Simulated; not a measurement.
**A ladder of settings on Σ7 (111) twist boundary in Li (204 atoms)**

One fixed geometry of Σ7 (111) twist boundary in Li (204 atoms) is solved on a ladder of settings. A setting counts as converged where the r.m.s. difference of forces stays under 1 % of the r.m.s. force.

Calculated with an electronic-structure code; Kohn-Sham DFT, PBE, PAW (set soft_2), plane waves.

This is a report of a sequence of runs, with most program output left out.

**1. The structure**

The cell holds 204 atoms: 204 Li. Its edges and angles: a = 13.133 Å, b = 13.133 Å, c = 30.597 Å, α = 90.0°, β = 90.0°, γ = 120.0°. It derives from Li (bcc). Bcc Li (a = 3.51 Å); two grains turned against each other by 38.21 deg about [111]; 1 x 1 coincidence cells, 5 lattice periods a grain, two boundaries a cell, upper grain shifted by [0, 0] of the boundary cell and opened by 0.1 Å, one atom of each pair nearer than 2.28 Å removed; not relaxed, displaced by a Gaussian of 0.02 Å. Regions: lower grain, 105 atoms (105 Li); upper grain, 99 atoms (99 Li).

Limits known from the start: The host structure and its lattice constant were typed by rule, without a check against the phase diagram.

**2. Plane-wave single point**

The first run fixes the reference, at a cutoff of 420 eV.

Contents of input.yaml:

```yaml
crystal:
  lattice:
    - [13.13322, 0.0, 0.0]
    - [-6.56661, 11.3737, 0.0]
    - [0.0, 0.0, 30.59749]
  atoms:
    - { symbol: Li, position: [0.85728, 0.56931, 0.99933] }
    - { symbol: Li, position: [0.71499, 0.14336, 0.99996] }
    - { symbol: Li, position: [0.9047, 0.3822, 0.0334] }
    - { symbol: Li, position: [0.95306, 0.18775, 0.06602] }
    - { symbol: Li, position: [0.57205, 0.71281, 0.99984] }
    - { symbol: Li, position: [0.76116, 0.95598, 0.03289] }
    - { symbol: Li, position: [0.42742, 0.28273, 0.00149] }
    - { symbol: Li, position: [0.61979, 0.52381, 0.03302] }
    - { symbol: Li, position: [0.80971, 0.76045, 0.06655] }
    - { symbol: Li, position: [0.47811, 0.09691, 0.03333] }
    - { symbol: Li, position: [0.66651, 0.3353, 0.06621] }
    - { symbol: Li, position: [0.85707, 0.57213, 0.10025] }
    - { symbol: Li, position: [0.71421, 0.14241, 0.10001] }
    - { symbol: Li, position: [0.90388, 0.3788, 0.13273] }
    - { symbol: Li, position: [0.95413, 0.19229, 0.1649] }
    - { symbol: Li, position: [0.28184, 0.85461, 0.00164] }
    - { symbol: Li, position: [0.14272, 0.42726, 0.99931] }
    - { symbol: Li, position: [0.3357, 0.66918, 0.034] }
    - { symbol: Li, position: [0.52204, 0.90414, 0.06665] }
    - { symbol: Li, position: [0.99929, 0.00012, 0.99983] }
    - { symbol: Li, position: [0.18916, 0.23627, 0.03351] }
    - { symbol: Li, position: [0.38272, 0.47799, 0.06644] }
    - { symbol: Li, position: [0.57494, 0.71622, 0.10011] }
    - { symbol: Li, position: [0.76372, 0.95244, 0.13325] }
    - { symbol: Li, position: [0.23732, 0.05012, 0.06596] }
    - { symbol: Li, position: [0.43249, 0.28715, 0.09943] }
    - { symbol: Li, position: [0.61762, 0.52324, 0.1328] }
    - { symbol: Li, position: [0.81062, 0.76483, 0.16515] }
    - { symbol: Li, position: [0.47824, 0.09529, 0.1332] }
    - { symbol: Li, position: [0.66531, 0.33424, 0.16543] }
    - { symbol: Li, position: [0.85833, 0.57166, 0.19911] }
    - { symbol: Li, position: [0.71252, 0.14178, 0.199] }
    [... 166 atom lines left out ...]
    - { symbol: Li, position: [0.618, 0.0943, 0.93002] }
    - { symbol: Li, position: [0.66689, 0.33069, 0.96384] }
    - { symbol: Li, position: [0.80802, 0.04434, 0.96368] }
    - { symbol: Li, position: [0.00054, 0.99988, 0.89769] }
    - { symbol: Li, position: [0.05082, 0.23968, 0.93026] }
    - { symbol: Li, position: [0.23876, 0.18981, 0.96261] }
kpoints:
  mp_grid: { grid: [2, 2, 1] }
hamiltonian:
  xc: pbe
scf:
  occupations: { method: cold, width: 0.15 }
output:
  forces: true
  stress: true
  populations: true
  dos:
    method: { smearing: { sigma: 0.08 } }
    de: 0.1
    projected: { site_lists: { Li: [Li] } }
  eigenvalues: true
  write_density: true
  write_potential: true
  volumetric_format: npy
  elf: true
```

Launch:

```
$ dft run input.yaml --threads 8 --pin off --max-ram 15872MiB --backend cpu --events-out ev --progress --plain --runs-dir out
```

It took 6 min on 8 threads of Arm Neoverse V1, shared host; peak memory 14 GiB.

The program notes that it cut back its work space to fit the memory limit.

Numbers from this run:

| Property | Result |
| --- | --- |
| free energy | -41746.0930 eV |
| free energy per atom | -204.6377 eV/atom |
| SCF cycles | 8 |
| pressure | -0.7448 GPa |
| r.m.s. force component | 0.1782 eV/Å |
| longest force | 1.085 eV/Å |
| Fermi energy | 0.6937 eV |
| levels partly filled by over 2 per cent | 60 |
| spilling of the projection | 0.02833 |

The r.m.s. force component of 0.18 eV/Å and the pressure of -0.74 GPa set the scale for the differences below.

**3. Support functions medium**

The cell is solved in localised support functions. The level medium gives here a grid of 54×54×120 points and a radius of 4.18 Å.

This step: Kohn-Sham DFT, PBE, PAW (set soft_2), localised support functions (medium).

input.yaml, the sections that differ from step 2:

```yaml
scf:
  occupations: { method: cold, width: 0.15 }
  eigensolver: { kind: { support_functions: { accuracy: medium } } }
  mixing: { beta: 0.2 }
  max_iter: 150
output:
  forces: true
  stress: true
  eigenvalues: true
# crystal, kpoints, hamiltonian: as in step 2
```

Wall time 5.5 min (8 threads); peak memory 5.5 GiB; 42 min of CPU time.

The program notes that the band table was not solved further than the SCF left it, the forces don't sum to zero within tolerance and it switched symmetry off.

Keys that differ from the reference: support_functions.accuracy = "medium", scf.max_iter = 150 and scf.mixing.beta = 0.2.

Forces differ from the reference by 1.6 meV/Å r.m.s., 0.91 % of their size, within a tolerance of 1 %; the energy by -0.14 meV/atom.

**4. Dispersion D3(BJ)+ATM**

Semilocal functionals miss long-range dispersion, so a term for it is added. Such a term doesn't depend on the density, so the levels stay.

This step: Kohn-Sham DFT, PBE+D3(BJ) with three-body term, PAW (set soft_2), plane waves.

input.yaml, the sections that differ from step 3:

```yaml
hamiltonian:
  xc: pbe
  dispersion: d3bjatm
scf:
  occupations: { method: cold, width: 0.15 }
output:
  forces: true
  stress: true
  populations: true
  dos:
    method: { smearing: { sigma: 0.15 } }
    de: 0.1
    projected: { site_lists: { Li: [Li] } }
  eigenvalues: true
# crystal, kpoints: as in step 3
```

Run time: 5.9 min. Hardware: 8 threads; peak memory 14 GiB.

Forces differ from the reference by 2.5 meV/Å r.m.s., 1.4 % of their size; the pressure by -1.0 GPa.

**5. Γ point alone**

Γ alone is the cheapest sampling; it is sound only if the cell is large enough.

This step: Kohn-Sham DFT, PBE, PAW (set soft_2), plane waves.

Changes to input.yaml since step 4:

```diff
@@ -8,6 +8,5 @@
 kpoints:
-  mp_grid: { grid: [2, 2, 1] }
+  mp_grid: { grid: [1, 1, 1] }
 hamiltonian:
   xc: pbe
-  dispersion: d3bjatm
 scf:
```

Elapsed: 58 s, on 8 threads; peak memory 5.5 GiB; 7.5 min of CPU time.

Forces differ from the reference by 14 meV/Å r.m.s., 7.8 % of their size, far over a tolerance of 1 %; the energy by +28 meV/atom and the pressure by +0.075 GPa. The setting is coarser than the default on purpose.

**6. Support functions high**

With localised support functions most steps grow linearly with size, though the diagonalisation grows faster unless the density matrix is cut; this run measures error and cost at this size. The level high gives here a grid of 60×60×144 points and a radius of 5.01 Å.

This step: Kohn-Sham DFT, PBE, PAW (set soft_2), localised support functions (high).

input.yaml, the sections that differ from step 5:

```yaml
kpoints:
  mp_grid: { grid: [2, 2, 1] }
scf:
  occupations: { method: cold, width: 0.15 }
  eigensolver: { kind: { support_functions: { accuracy: high } } }
  mixing: { beta: 0.2 }
  max_iter: 150
output:
  forces: true
  stress: true
  eigenvalues: true
# crystal, hamiltonian: as in step 5
```

Wall time 8.7 min (8 threads); peak memory 7.7 GiB.

Keys that differ from the reference: support_functions.accuracy = "high", scf.max_iter = 150 and scf.mixing.beta = 0.2.

Forces differ from the reference by 0.076 meV/Å r.m.s., 0.043 % of their size, well within a tolerance of 1 %; the energy by -0.26 meV/atom. It took 8.7 min and 20 cycles; the reference's time can't be set against it, since the two runs asked for unlike analyses.

**7. What each setting buys**

Differences are against the plane-wave reference (Kohn-Sham DFT, PBE, PAW (set soft_2), plane waves), whose r.m.s. force component is 0.178 eV/Å. Energies are set beside the reference only for runs with its functional, potentials and electron count. Times are for 8 threads of Arm Neoverse V1, shared host. The reference's time includes the DOS, ELF and grids, which some other runs skip.

| run | Δ force, r.m.s. (meV/Å) | share of r.m.s. force (%) | Δ energy (meV/atom) | Δ pressure (GPa) | cycles | time | host memory (GiB) |
| --- | --- | --- | --- | --- | --- | --- | --- |
| reference | - | - | - | - | 8 | 6 min | 14 |
| support functions medium | 1.63 | 0.914 | -0.137 | 6.0e-4 | 12 | 5.5 min | 5.5 |
| dispersion D3(BJ)+ATM | 2.46 | 1.38 | - | -1.00 | 8 | 5.9 min | 14 |
| Γ point alone | 13.9 | 7.79 | 28.1 | 0.0748 | 9 | 58 s | 5.5 |
| support functions high | 0.076 | 0.0428 | -0.261 | -0.0052 | 20 | 8.7 min | 7.7 |

**8. The reference in detail**

The comparisons rest on this run, so its electronic structure is set out here.

Length of the force by element:

| element | coordination | atoms | mean length of the force (eV/Å) | spread | least | most |
| --- | --- | --- | --- | --- | --- | --- |
| Li | all | 204 | 0.167 | 0.260 | 0.0068 | 1.08 |

The mean of these charges, 0.085 e, is only the charge that the projection spills.

Löwdin charges by element (they lack the spilled electrons, 0.085 e an atom on average):

| element | coordination | atoms | mean charge (e) | spread | least | most |
| --- | --- | --- | --- | --- | --- | --- |
| Li | all | 204 | 0.085 | 0.0156 | 0.0464 | 0.123 |

By region:

| region | atoms | mean length of the force (eV/Å) |
| --- | --- | --- |
| lower grain | 105 | 0.169 |
| upper grain | 99 | 0.164 |

States in the cell by windows of 1 eV, zero at the Fermi level; the larger projections on atomic orbitals stand beside the total:

| from (eV) | to (eV) | total | Li s |
| --- | --- | --- | --- |
| -18 | -4 | 0.0 | 0.0 |
| -4 | -3 | 8.4 | 8.4 |
| -3 | -2 | 41.1 | 40.7 |
| -2 | -1 | 63.3 | 60.9 |
| -1 | 0 | 86.6 | 73.4 |
| 0 | 1 | 99.4 | 49.2 |
| 1 | 2 | 78.6 | 22.8 |
| 2 | 3 | 54.4 | 12.2 |
| 3 | 4 | 110.3 | 37.4 |

The curve was stored every 0.10 eV, coarse against its broadening of 0.08 eV, so these counts are rough.

The stored curve holds about 199 of the 612 electrons; the rest, give or take the few that broadening carries across the Fermi level, lie in deeper levels below its range.

The levels nearest the highest filled one (over half full), pooled over k-points and spins:

| level less the highest filled one (eV) | occupation |
| --- | --- |
| -0.0222 | 1.23 |
| -0.022 | 1.22 |
| -0.0213 | 1.22 |
| -0.0195 | 1.20 |
| -0.0062 | 1.07 |
| 0 | 1.00 |
| 0.0015 | 0.99 |
| 0.0332 | 0.696 |
| 0.0355 | 0.677 |
| 0.0377 | 0.658 |
| 0.0504 | 0.558 |
| 0.0516 | 0.549 |

Planar average of the electrostatic potential energy along the normal, with the Fermi level as zero, after a running mean with a triangular window 4 Å wide at its base:

| height (Å) | potential energy (eV) |
| --- | --- |
| 0.0 | -0.13 |
| 0.8 | -0.44 |
| 1.7 | -0.56 |
| 2.5 | -0.54 |
| 3.5 | -0.53 |
| 4.4 | -0.55 |
| 5.2 | -0.56 |
| 6.1 | -0.57 |
| 6.9 | -0.57 |
| 7.8 | -0.56 |
| 8.6 | -0.55 |
| 9.6 | -0.55 |
| 10.5 | -0.55 |
| 11.3 | -0.55 |
| 12.2 | -0.56 |
| 13.0 | -0.51 |
| 13.9 | -0.26 |
| 14.7 | 0.06 |
| 15.7 | 0.04 |
| 16.6 | -0.28 |
| 17.4 | -0.52 |
| 18.3 | -0.54 |
| 19.1 | -0.53 |
| 20.0 | -0.53 |
| 20.8 | -0.55 |
| 21.8 | -0.57 |
| 22.7 | -0.58 |
| 23.5 | -0.56 |
| 24.4 | -0.54 |
| 25.2 | -0.53 |
| 26.1 | -0.53 |
| 26.9 | -0.54 |
| 27.9 | -0.40 |
| 28.8 | -0.08 |
| 29.6 | 0.12 |
| 30.5 | -0.07 |

Valence density in the ca plane at fractional y = 0.000, with atoms of Li within 0.2 Å of it. It is the smooth field of the valence electrons, not physical close to the nuclei.

Ten steps, logarithmic in the rise over the least value, from '0' (0.0 e/Å³) to '9' (7.2 e/Å³), each cell a mean:
```
21201476121111574111111575111121663212123662212
11111122111111111111111121111111111111111111111
11111111111111111111111111111111111111111111111
11111111121111111121111111111111111111111111111
33111111243111111342111111111342112121441111121
22111111132111111121111111111232111111331111111
11111111111111111111111111111111111111111111111
11111111111111111111111111111111111111111111111
11111111111111111111111111101111111101111111011
11111111111111111111111111111111111111111111111
11111111111111111111111111111111111111111111111
11111111111111111111101111111111111111111111111
11111111111111111111111111111111111111111111111
11111111111111111111111111111111111111111111111
11111111111111111111111111111101121111001111111
11111111111111111111111111111111111111111111111
11111111111111111111111111111111111111111111111
11111111111111111111111111222111111221111111221
11143111111242111111332111242111111231111111331
11122111111222111111222111111111111111111111111
11111111111111111111111121111111111111111111111
11111111111111121111111121111111111111111111111
11111354111111464111111453111111563111122552211
20202698221121897111120897112022896202025994302
```
Columns run along c (16.0 Å, from fractional 0.24 to 0.76 of the cell), rows up along a (13.1 Å). Atoms in or near the plane, at fractional coordinates: Li at (0.30, 0.00), Li at (0.40, 0.00), Li at (0.50, 0.00), Li at (0.60, 0.00), Li at (0.70, 0.00).

ELF in the ca plane at fractional y = 0.000, with atoms of Li within 0.2 Å of it. It is the smooth field of the valence electrons, not physical close to the nuclei.

Ten even steps from '0' (0.00 × 1e-1) to '9' (9.91 × 1e-1), each cell a mean:
```
04530265015520363025520363025410451035401551045
35653111246653111356652111356542112466642112466
45566555545566655445565555555444556665444556665
00146653101246642000245555531001256631001356531
11015630021025520131024444310240046410330146400
11025640021036630020023333310110146510110156410
11256663111356663211233333332112466642112466642
55666666555666666665544444445566666666566666666
66555566665545566665433443334667665445666665455
65322456664222466664212343112566664223566653224
65322466664323466664323454223566664223566653224
55545566655455666665555665545566665544556665445
22456665333466664323466666655434566654334566653
11356664211366653111456666554222466653223566653
33466665434566664334566666665444566665444566654
55666666666666666666667666666666666666666666666
65434566665434566665445676544566664334566654334
52000036641000146641000352000156530000256520000
40032015630131025520120130030036510120146400220
51000036641000046641000252000146530000256520000
65322456665323456665434665434566654334566653334
56655333566654323566665334566654223466653223566
25641122035530231035530231035520231146411320156
03520698104410898014401897014402996025305993045
```
Columns run along c (16.0 Å, from fractional 0.24 to 0.76 of the cell), rows up along a (13.1 Å). Atoms in or near the plane, at fractional coordinates: Li at (0.30, 0.00), Li at (0.40, 0.00), Li at (0.50, 0.00), Li at (0.60, 0.00), Li at (0.70, 0.00).

Löwdin charges run from +0.05 to +0.12 e, about a mean that is the spilled charge alone. Among metals such projection charges depend strongly on the orbitals used and are no measure of ionicity.

**9. Local order**

These statistics describe the geometry on which the runs were made.

Density 0.514 g/cm³, 22.40 Å³ an atom.

Pair distribution function in bins of 0.1 Å:

| r (Å) | total |
| --- | --- |
| 2.25 | 0.00 |
| 2.35 | 0.22 |
| 2.45 | 0.32 |
| 2.55 | 0.00 |
| 2.65 | 0.00 |
| 2.75 | 0.00 |
| 2.85 | 0.00 |
| 2.95 | 1.17 |
| 3.05 | 12.70 |
| 3.15 | 0.37 |
| 3.25 | 0.00 |
| 3.35 | 0.00 |
| 3.45 | 2.59 |
| 3.55 | 5.11 |
| 3.65 | 0.42 |
| 3.75 | 0.01 |
| 3.85 | 0.00 |
| 3.95 | 0.00 |
| 4.05 | 0.06 |
| 4.15 | 0.00 |
| 4.25 | 0.13 |
| 4.35 | 0.04 |
| 4.45 | 0.24 |
| 4.55 | 0.18 |
| 4.65 | 0.13 |
| 4.75 | 0.06 |
| 4.85 | 0.33 |
| 4.95 | 6.71 |
| 5.05 | 1.04 |
| 5.15 | 0.10 |
| 5.25 | 0.16 |
| 5.35 | 0.04 |
| 5.45 | 0.00 |
| 5.55 | 0.07 |
| 5.65 | 0.16 |
| 5.75 | 2.61 |
| 5.85 | 8.03 |
| 5.95 | 0.28 |
| 6.05 | 2.40 |
| 6.15 | 0.88 |
| 6.25 | 0.14 |
| 6.35 | 0.11 |
| 6.45 | 0.58 |
| 6.55 | 0.07 |

The first peak of g(r) lies near 3.04 Å.

A closer look about Li105, picked at random: 13 atoms, nearest first, numbered in the order of the input, with positions taken from that point.

| atom | x | y | z | distance (Å) | Löwdin charge (e) | Fx | Fy | Fz (eV/Å) |
| --- | --- | --- | --- | --- | --- | --- | --- | --- |
| Li105 | 0.00 | 0.00 | 0.00 | 0.00 | 0.12 | 0.091 | -0.004 | 0.171 |
| Li104 | -1.83 | 2.18 | -0.98 | 3.01 | 0.11 | -0.097 | 0.018 | 0.112 |
| Li75 | -0.90 | -2.72 | -0.97 | 3.02 | 0.08 | 0.048 | 0.403 | -0.707 |
| Li109 | -1.88 | -1.10 | 2.13 | 3.05 | 0.11 | -0.077 | 0.011 | -0.083 |
| Li98 | 2.82 | 0.55 | -1.02 | 3.05 | 0.07 | 0.004 | -0.003 | -0.121 |
| Li95 | 0.00 | 0.00 | -3.05 | 3.05 | 0.06 | 0.035 | 0.001 | 0.008 |
| Li73 | -2.79 | -0.54 | -2.02 | 3.48 | 0.09 | -0.037 | -0.033 | 0.192 |
| Li96 | 0.97 | 2.72 | -2.04 | 3.53 | 0.11 | -0.004 | 0.007 | 0.142 |
| Li97 | 1.92 | -2.18 | -2.01 | 3.53 | 0.11 | -0.042 | 0.014 | 0.107 |
| Li112 | 2.84 | 0.51 | 2.16 | 3.61 | 0.09 | -0.007 | 0.006 | -0.062 |
| Li128 | 0.95 | -1.64 | 3.13 | 3.66 | 0.12 | -0.047 | -0.047 | -0.112 |
| Li108 | -0.92 | -3.77 | 1.12 | 4.04 | 0.08 | -0.397 | -0.162 | 0.880 |
| Li129 | 0.02 | 1.06 | 4.16 | 4.29 | 0.07 | 0.019 | -0.037 | -0.043 |

**10. What came out**

```
free energy per atom        : -204.6377 eV/atom
density                     : 0.5144 g/cm³
pressure                    : -0.7448 GPa
r.m.s. force component      : 0.1782 eV/Å
wall time of the 5 DFT runs : 27 min
```

**Reading.** No finished run tests a higher cutoff or a denser k-mesh on its own, so convergence there is open, and in a cell without a clear gap sampling can be the largest error. Of the numerical variants, support functions high (0.043 %) and support functions medium (0.91 %) stay within 1 % of the reference; Γ point alone (7.8 %) lies over 1 %. The change to dispersion D3(BJ)+ATM moves the forces by 2.5 meV/Å r.m.s. (1.4 %). Differences between support functions and plane waves include what basis error the plane-wave run still has.

60 levels are partly filled, by over 2 % (on the run's k-points), as in a metal.

**Limits.** The geometry was built by rule, was displaced at random and isn't relaxed at this level: its force components are 0.18 eV/Å r.m.s.

[Logs are printed without paths, hosts, clocks, repeated set-up lines and the standing remarks that a program may print on its own settings, such as how far it seeks lower states.]

[Hosts, paths, dates, database ids (printed as entryN), source tags and the programs' standing remarks are cut or masked in the printed files.]
